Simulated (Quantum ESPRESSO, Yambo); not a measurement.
# A GW chain in Yambo: SnI2 (1T monolayer), part 2 of 2

Aim: the G0W0 gap of SnI2 (1T monolayer) on PBE, step by step.

Quantum ESPRESSO 7.5 and Yambo 5.3.0; PBE and many-body steps on it, plane waves. Known limits of the many-body steps: not at the basis limit; no spin-orbit coupling.

So far. Step 2 (Ground state): The gap is indirect, with the least direct gap 0.39 eV higher. Step 3 (Empty states on the mesh, 6×6×1 mesh, 172 bands): On this mesh the gap is 2.079 eV.

### Step 5. Screening and self-energy, 6×6×1 mesh, 172 bands, screening to 108.8 eV

Now the one-shot GW correction: screening in the RPA, then the self-energy of the levels asked for.

This step: G0W0 on PBE, plane waves, norm-conserving pseudopotentials.

gw1.in reads:

```
HF_and_locXC
gw0
dyson
ppa
em1d
rim_cut
rim_w
RandQpts= 3000000
RandGvec= 100 RL
CUTGeo= "slab z"
RandGvecW= 9 RL
EXXRLvcs= 84 Ry
VXCRLvcs= 336 Ry
Chimod= "HARTREE"
% BndsRnXp
 1 | 172 |
%
NGsBlkXp= 8 Ry
% LongDrXp
 1 | 1 | 0 |
%
% GbndRnge
 1 | 172 |
%
DysSolver= "n"
ExtendOut
PPAPntXp= 27.21138 eV
% QPkrange
 5 | 5 | 35 | 38 |
 1 | 1 | 35 | 38 |
%
```

Run with:

```console
$ OMP_NUM_THREADS=2 mpirun -n 4 yambo -F gw1.in -J gw1 -C gw1 > gw1.log
```

Log:

```text
 Yambo, version 5.3.0

 [02] CORE Variables Setup
 =========================

  [... cell, symmetries and grids as in the set-up ...]

  [02.05] Energies & Occupations
  ==============================

  [X] === General ===
  [X] Electronic Temperature                        :  0.000000  0.000000 [eV K]
  [X] Bosonic    Temperature                        :  0.000000  0.000000 [eV K]
  [X] Finite Temperature mode                       : no
  [X] El. density                                   :  0.24787E+24 [cm-3]
  [X] Fermi Level                                   : -0.821485 [eV]

  [X] === Gaps and Widths ===
  [X] Conduction Band Min                           :  2.078552 [eV]
  [X] Valence Band Max                              :  0.000000 [eV]
  [X] Filled Bands                                  :   36
  [X] Empty Bands                                   :   37  172
  [X] Direct Gap                                    :  2.441304 [eV]
  [X] Direct Gap localized at k                     :  1
  [X] Indirect Gap                                  :  2.078552 [eV]
  [X] Indirect Gap between kpts                     :   5   1
  [X] Last valence band width                       :  0.565941 [eV]
  [X] 1st conduction band width                     :  1.473940 [eV]

 [03] Transferred momenta grid and indexing
 ==========================================

 IBZ Q-points                                      :   7
 BZ  Q-points                                      :   36

 K/Q-points units:
 rlu = crystal or reduced units; cc = cartesian coordinates; iku = interal k-units

 Q [1]          [rlu]:  0.000000  0.000000  0.000000
 Q [2]          [rlu]: -0.12891E-16  0.16667       0.0000
 Q [3]          [rlu]: -0.25783E-16  0.33333       0.0000
 Q [4]          [rlu]:  0.38674E-16 -0.50000       0.0000
 Q [5]          [rlu]:  0.166667  0.166667  0.000000
 Q [6]          [rlu]:  0.166667  0.333333  0.000000
 Q [7]          [rlu]:  0.333333  0.333333  0.000000

 [04] Coloumb potential Random Integration (RIM)
 ===============================================

 Performing RIM of v_slab

  [04.01] RIM initialization
  ==========================

  * Diagonal components only detected *

  8 x (sBL volume)        :  0.028120 [a.u.]
  sBZ random points       :  3000000
  Points outside the sBZ  :  24000829
  RL volume               :  0.126541 [a.u.]
  Integrated volume       :  0.126537 [a.u.]

  [04.02] RIM integrals
  =====================

  Gamma point sphere radius             :  0.032815 [a.u.]
  Points outside the sphere             :  2398884
  [Int_sBZ(q=0) 1/q^2]*(Vol_sBZ)^(-1/3) =:  7.410369
                                 should be <:  7.795600

  Summary of Coulomb integrals for non-metallic bands |Q|[au] RIM/Bare

  Q [1] 0.100000E-4 0.950584 * Q [2] 0.139756 0.964395
  Q [5] 0.242064 1.013996 * Q [3] 0.279511 1.016847
  Q [6] 0.369759 1.015623 * Q [4] 0.419267 1.013504
  Q [7] 0.484128 1.010954
  Non-periodic chartesian directions : none
  Optical renormalization            :  30.23562 [au]
  Polarizability dimension           : length

 [05] Coloumb potential CutOffslab
 =================================

 Cut directionsZ
 Slab Cutoff:Z
 Symmetry test passed : yes

 [06] Dipoles
 ============

  [06.01] Setup: observables and procedures
  =========================================

  [WARNING] [x,Vnl] slows the Dipoles computation. To neglect it rename the ns.kb_pp file

 [07] Dynamic Dielectric Matrix (PPA)
 ====================================

 [WR./gw1//ndb.pp]---------------------------------------------------------------
  Brillouin Zone Q/K grids (IBZ/BZ)                :    7   36    7   36
  RL vectors                                       :  29571 [WF]
  Coulomb cutoff potential                         : slab z
  Electronic Temperature                           :  0.000000 [K]
  Bosonic    Temperature                           :  0.000000 [K]
  PPA    diel. fun.  energies                      : Perdew, Burke & Ernzerhof(X)+Perdew, Burke & Ernzerhof(C)
  wavefunctions                                    : Perdew, Burke & Ernzerhof(X)+Perdew, Burke & Ernzerhof(C)
  Global Gauge                                     : length
  X matrix size                                    :   735
  X band range                                     :    1  172
  X e/h energy range                               : -1.000000 -1.000000 [eV]
  X Time ordering                                  : R
  X Hxc Kernel                                     : HARTREE
  X Drude frequency                                :  0.000000  0.000000
  X poles                                          :  100.0000 [o/o]
  RL vectors in the sum                            :  29571
  [r,Vnl] included                                 : yes
  Field direction                                  :  0.707107E-5  0.707107E-5   0.00000
  BZ energy Double Grid                            : no
  BZ energy DbGd points                            : 0
  BZ Q point size factor                           : -1.000000
  X Optical Averaged directions                    : none

 [08] Local Exchange-Correlation + Non-Local Fock
 ================================================

 [VXC] Plane waves :  203955
 [EXS] Plane waves :  25577

 QP @ state[ 1 ] K range:  1  1
 QP @ state[ 1 ] b range:   35   38
 QP @ state[ 2 ] K range:   5   5
 QP @ state[ 2 ] b range:   35   38

 [xc] Functional : Perdew, Burke & Ernzerhof(X)+Perdew, Burke & Ernzerhof(C)
 [xc] LIBXC used to calculate xc functional
  PP Number of Atomic Species                      :  2
  NLCC RL compoments                               :  203955
  PP Number of Atomic Species                      :  2
  NLCC RL compoments                               :  203955

 [xc] E_xc :  -61.44279 [Ha]
      E_xc :  -122.8856 [Ry]

  Local XC kind (lXC) : Perdew, Burke & Ernzerhof(X)+Perdew, Burke & Ernzerhof(C)
  Non-Local XC kind (nlXC) : Hartree-Fock

  Corrections @ K [1] :  [eV]
 <35|nlXC|35> = -16.12649 -0.37630E-17 <35|lXC|35> = -13.35435  0.18882E-15
 <36|nlXC|36> = -14.76073 -0.10583E-16 <36|lXC|36> = -12.87519 -0.23602E-16
 <37|nlXC|37> = -6.426975  0.59824E-18 <37|lXC|37> = -9.943308  0.18882E-15
 <38|nlXC|38> = -7.315343 -0.21715E-20 <38|lXC|38> = -11.07492  0.37763E-15

  Corrections @ K [5] :  [eV]
 <35|nlXC|35> = -15.92112  0.70012E-18 <35|lXC|35> = -13.00991  0.29503E-17
 <36|nlXC|36> = -15.45971 -0.22488E-17 <36|lXC|36> = -13.56981 -0.28323E-15
 <37|nlXC|37> = -7.227509 -0.66996E-18 <37|lXC|37> = -10.98829  0.73096E-30
 <38|nlXC|38> = -7.427661 -0.31910E-18 <38|lXC|38> = -11.16229  0.11801E-16

 [09] Dyson equation: Newton solver
 ==================================

  [09.01] RIM-W interpolation
  ===========================

  [WARNING] RIM-W works only for 2D semiconductors with slab cutoff
  Found compatible q grid: 2D
  q_min[ 1 ]:  0.16667      0.55689E-11   0.0000     [rlu]
   0.166667  0.083333  0.000000 [iku]
  q_min[ 2 ]:  0.58056E-11  0.16667       0.0000     [rlu]
  -0.68042E-11  0.16667       0.0000     [iku]
  G-vectors :   9
  G-vectors loaded:   61
  Number of interpolated frequencies:  2

  Evaluating coefficients q = 0
  Evaluating coefficients q = 0

  [09.02] RIM-W integrals
  =======================

  8 x (sBL volume)        :  0.028120 [a.u.]
  sBZ random points       :  3000000
  Points outside the sBZ  :  24000829
  RL volume               :  0.126541 [a.u.]
  Integrated volume       :  0.126537 [a.u.]

  [09.03] RIM integrals
  =====================

  Comparison between head Wc = W - v averages: < Wc > [au] RIM-W/RIM

   < -Wc [Q = 1] > 0.221096E-1 0.208161E-4 * < -Wc [Q = 2] > 0.004735 0.004605
   < -Wc [Q = 3] > 0.982813E-3 0.969059E-3 * < -Wc [Q = 4] > 0.350072E-3 0.347194E-3
   < -Wc [Q = 5] > 0.001397 0.001374 * < -Wc [Q = 6] > 0.484140E-3 0.479421E-3
   < -Wc [Q = 7] > 0.234229E-3 0.232452E-3

  Comparison between head Wc = W - v averages: < Wc > [au] RIM-W/RIM

   < -Wc [G = 1,G`=0] > 0.221096E-1 0.208161E-4 * < -Wc [G = 2,G`=0] >-0.001219 0.000000
   < -Wc [G = 3,G`=0] >-0.001218 0.000000 * < -Wc [G = 4,G`=0] >-0.311863E-4  0.00000
   < -Wc [G = 5,G`=0] >-0.312107E-4  0.00000 * < -Wc [G = 6,G`=0] > 0.108699E-3  0.00000
   < -Wc [G = 7,G`=0] > 0.108725E-3  0.00000 * < -Wc [G = 8,G`=0] >-0.961847E-5  0.00000
   < -Wc [G = 9,G`=0] >-0.961901E-5  0.00000

 [10] G0W0 (W PPA)
 =================

 [  GW  ] Bands range     :    1  172
 [GW/PPA] G damping       :  0.100000 [eV]

 QP @ state[ 1 ] K range:  1  1
 QP @ state[ 1 ] b range:   35   38
 QP @ state[ 2 ] K range:   5   5
 QP @ state[ 2 ] b range:   35   38

  Sc/G bands                                       :    1  172
  Sc/G damping                                     :  0.100000 ev
  Sc bands terminator                              : no
  Sx RL components                                 :  25577

  QP @ state[ 1 ] K range                          :  1  1
  QP @ state[ 1 ] b range                          :   35   38
  QP @ state[ 2 ] K range                          :   5   5
  QP @ state[ 2 ] b range                          :   35   38
  GF energies kind                                 : Perdew, Burke & Ernzerhof(X)+Perdew, Burke & Ernzerhof(C)
  GF WF`s kind                                     : Perdew, Burke & Ernzerhof(X)+Perdew, Burke & Ernzerhof(C)
  Xs energies kind                                 : Perdew, Burke & Ernzerhof(X)+Perdew, Burke & Ernzerhof(C)
  Xs WF`s kind                                     : Perdew, Burke & Ernzerhof(X)+Perdew, Burke & Ernzerhof(C)

 [14] Game Over & Game summary
```

This step gave:

| Property | Result |
| --- | --- |
| G0W0 gap on the points computed | 3.358 eV |
| starting gap on the mesh | 2.079 eV |
| k of the valence top | 0.1667, 0.1667, 0 |
| k of the conduction bottom | 0, 0, 0 |
| least direct G0W0 gap on the computed points | 3.780 eV |
| Z at the valence top | 0.7793 |
| Z at the conduction bottom | 0.7952 |

The gap on the mesh goes from 2.08 eV to 3.36 eV, a correction of +1.28 eV. The start differs from the 2.05 eV found before because the two sample other k points.

Limits: finite bands, cutoff and mesh; no spin-orbit coupling. v1 is the top filled band, c1 the lowest empty one. The levels before and after the correction (eV, zero at the valence-band top of each column):

```tsv
	conduction bottom	valence top
Kohn-Sham	2.08	0.00
G0W0	3.36	0.00
```

```tsv
	level	energy (eV)
Kohn-Sham	Γ v2	-0.941
Kohn-Sham	Γ v1	-0.363
Kohn-Sham	Γ c1	2.079
Kohn-Sham	Γ c2	2.946
Kohn-Sham	(0.167 0.167 0) v2	-1.063
Kohn-Sham	(0.167 0.167 0) v1	0.000
Kohn-Sham	(0.167 0.167 0) c1	3.034
Kohn-Sham	(0.167 0.167 0) c2	3.294
G0W0	Γ v2	-1.111
G0W0	Γ v1	-0.422
G0W0	Γ c1	3.358
G0W0	Γ c2	4.382
G0W0	(0.167 0.167 0) v2	-1.293
G0W0	(0.167 0.167 0) v1	0.000
G0W0	(0.167 0.167 0) c1	4.467
G0W0	(0.167 0.167 0) c2	4.750
```

### Step 6. Where the time went

Times are wall times on the hardware named with each run, good to a factor of about two.

```tsv
step	time	memory (GiB)
ground state	56 s	2
empty states on the mesh	94 s	2.0
```

### Step 7. Summary of results

```yaml
pbe_gap: 2.05 eV, indirect
g0w0_gap_on_the_mesh: 3.36 eV
g0w0_gap_over_the_zone_rigid_shift: 3.33 eV
gw_settings: 6×6×1 mesh, 172 bands, screening to 108.8 eV, Godby-Needs plasmon pole
known_limits: not at the basis limit; no spin-orbit coupling
```

In words: G0W0 moves the gap on the mesh from 2.08 eV to 3.36 eV (+1.28 eV), with Z of 0.78 and 0.80 at the edges. The mesh misses the band edges by 0.03 eV in all; a rigid shift gives 3.33 eV for the zone. Only 2 of the mesh's irreducible points were corrected, so a valley elsewhere could overtake. The dearest step here is «screening and self-energy». Bands and cutoff are finite, so the gap is not at the basis limit. The miss can reach some tenths of an eV and take either sign; the mesh is an error of its own. In the G0W0 run levels were corrected at 2 k points alone, so a gap called «on the mesh» is the least over those, and an edge elsewhere would be missed. The many-body steps are scalar-relativistic: spin-orbit coupling is not in them.

[Paths, hosts, dates, memory and timing lines, banners, echoed tables and standing remarks are left out of the program output.]

[Logs are printed without paths, hosts, clocks, repeated set-up lines and the standing remarks that a program may print on its own settings, such as how far it seeks lower states.]

[Runs of the session that timed out or met a known fault of the program may be left out.]

[Hosts, paths, dates, database ids (printed as entryN), source tags and the programs' standing remarks are cut or masked in the printed files.]
